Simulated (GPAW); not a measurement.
# Calculated records

Some values are withheld and marked by numbers in brackets.

```cif
data_crge2as4
_symmetry_space_group_name_H-M 'P 1'
_symmetry_Int_Tables_number 1
_cell_length_a 3.6472
_cell_length_b 3.6472
_cell_length_c 28.1031
_cell_angle_alpha 90.000
_cell_angle_beta 90.000
_cell_angle_gamma 120.000
_cell_volume 323.75
loop_
_atom_site_label
_atom_site_type_symbol
_atom_site_fract_x
_atom_site_fract_y
_atom_site_fract_z
_atom_site_occupancy
As1 As 0.00000 0.00000 0.32025 1
Ge2 Ge 0.33333 0.66667 0.36312 1
As3 As 0.33333 0.66667 0.45112 1
Cr4 Cr 0.00000 0.00000 0.50000 1
As5 As 0.33333 0.66667 0.54888 1
Ge6 Ge 0.33333 0.66667 0.63688 1
As7 As 0.00000 0.00000 0.67975 1
_calc_subject 'CrGe2As4 monolayer in an electric field'
_calc_method 'GPAW, PAW setups; slab in vacuum (and 2 further levels or steps)'
_calc_program 'GPAW 26.7.0'
_calc_settings_of_one_run 'mode pw, cutoff 400 eV, PBE, k mesh (9, 9), fermi-dirac smearing, smearing width 0.05 eV, nbands 200, dipole on, probe 6.8 Å, vac 9 Å'
_calc_cost '9 runs, 50 min in all on 1 thread of Intel Xeon Platinum 8488C (Sapphire Rapids), shared host (the runs of this entry)'
_calc_notes 'This run has no spin polarisation, although Cr can carry a moment. The runs had no spin polarisation, so a magnetic state, which thin layers of d-metal atoms can have, wasn’t tested. The layer’s cell and atoms come from the relaxation; spin-orbit coupling and temperature are left out.'
_calc_work_function_upper_and_lower_face '4.837 and 4.821 eV'
_calc_dipole_along_the_normal '7.4e-4 e Å, near the numerical noise'
_calc_induced_dipole_per_field '[1]'
_calc_out_of_plane_polarisability_per_area_alpha_eps_0_a '12.3 Å'
```

**Question.** What are the withheld values?

[1] induced dipole per field (CrGe2As4 monolayer): 0.786 e Å per V/Å. The field induces 0.786 e Å per V/Å, a polarisable thickness α/(ε0 A) of 12.3 Å beside 10.1 Å between the outermost nuclei. A perfect conductor would give the distance between its two image planes; a dielectric of thickness t gives t(1 - 1/ε).

[Logs are printed without paths, hosts, clocks, repeated set-up lines and the standing remarks that a program may print on its own settings, such as how far it seeks lower states.]

[Hosts, paths, dates, database ids (printed as entryN), source tags and the programs' standing remarks are cut or masked in the printed files.]
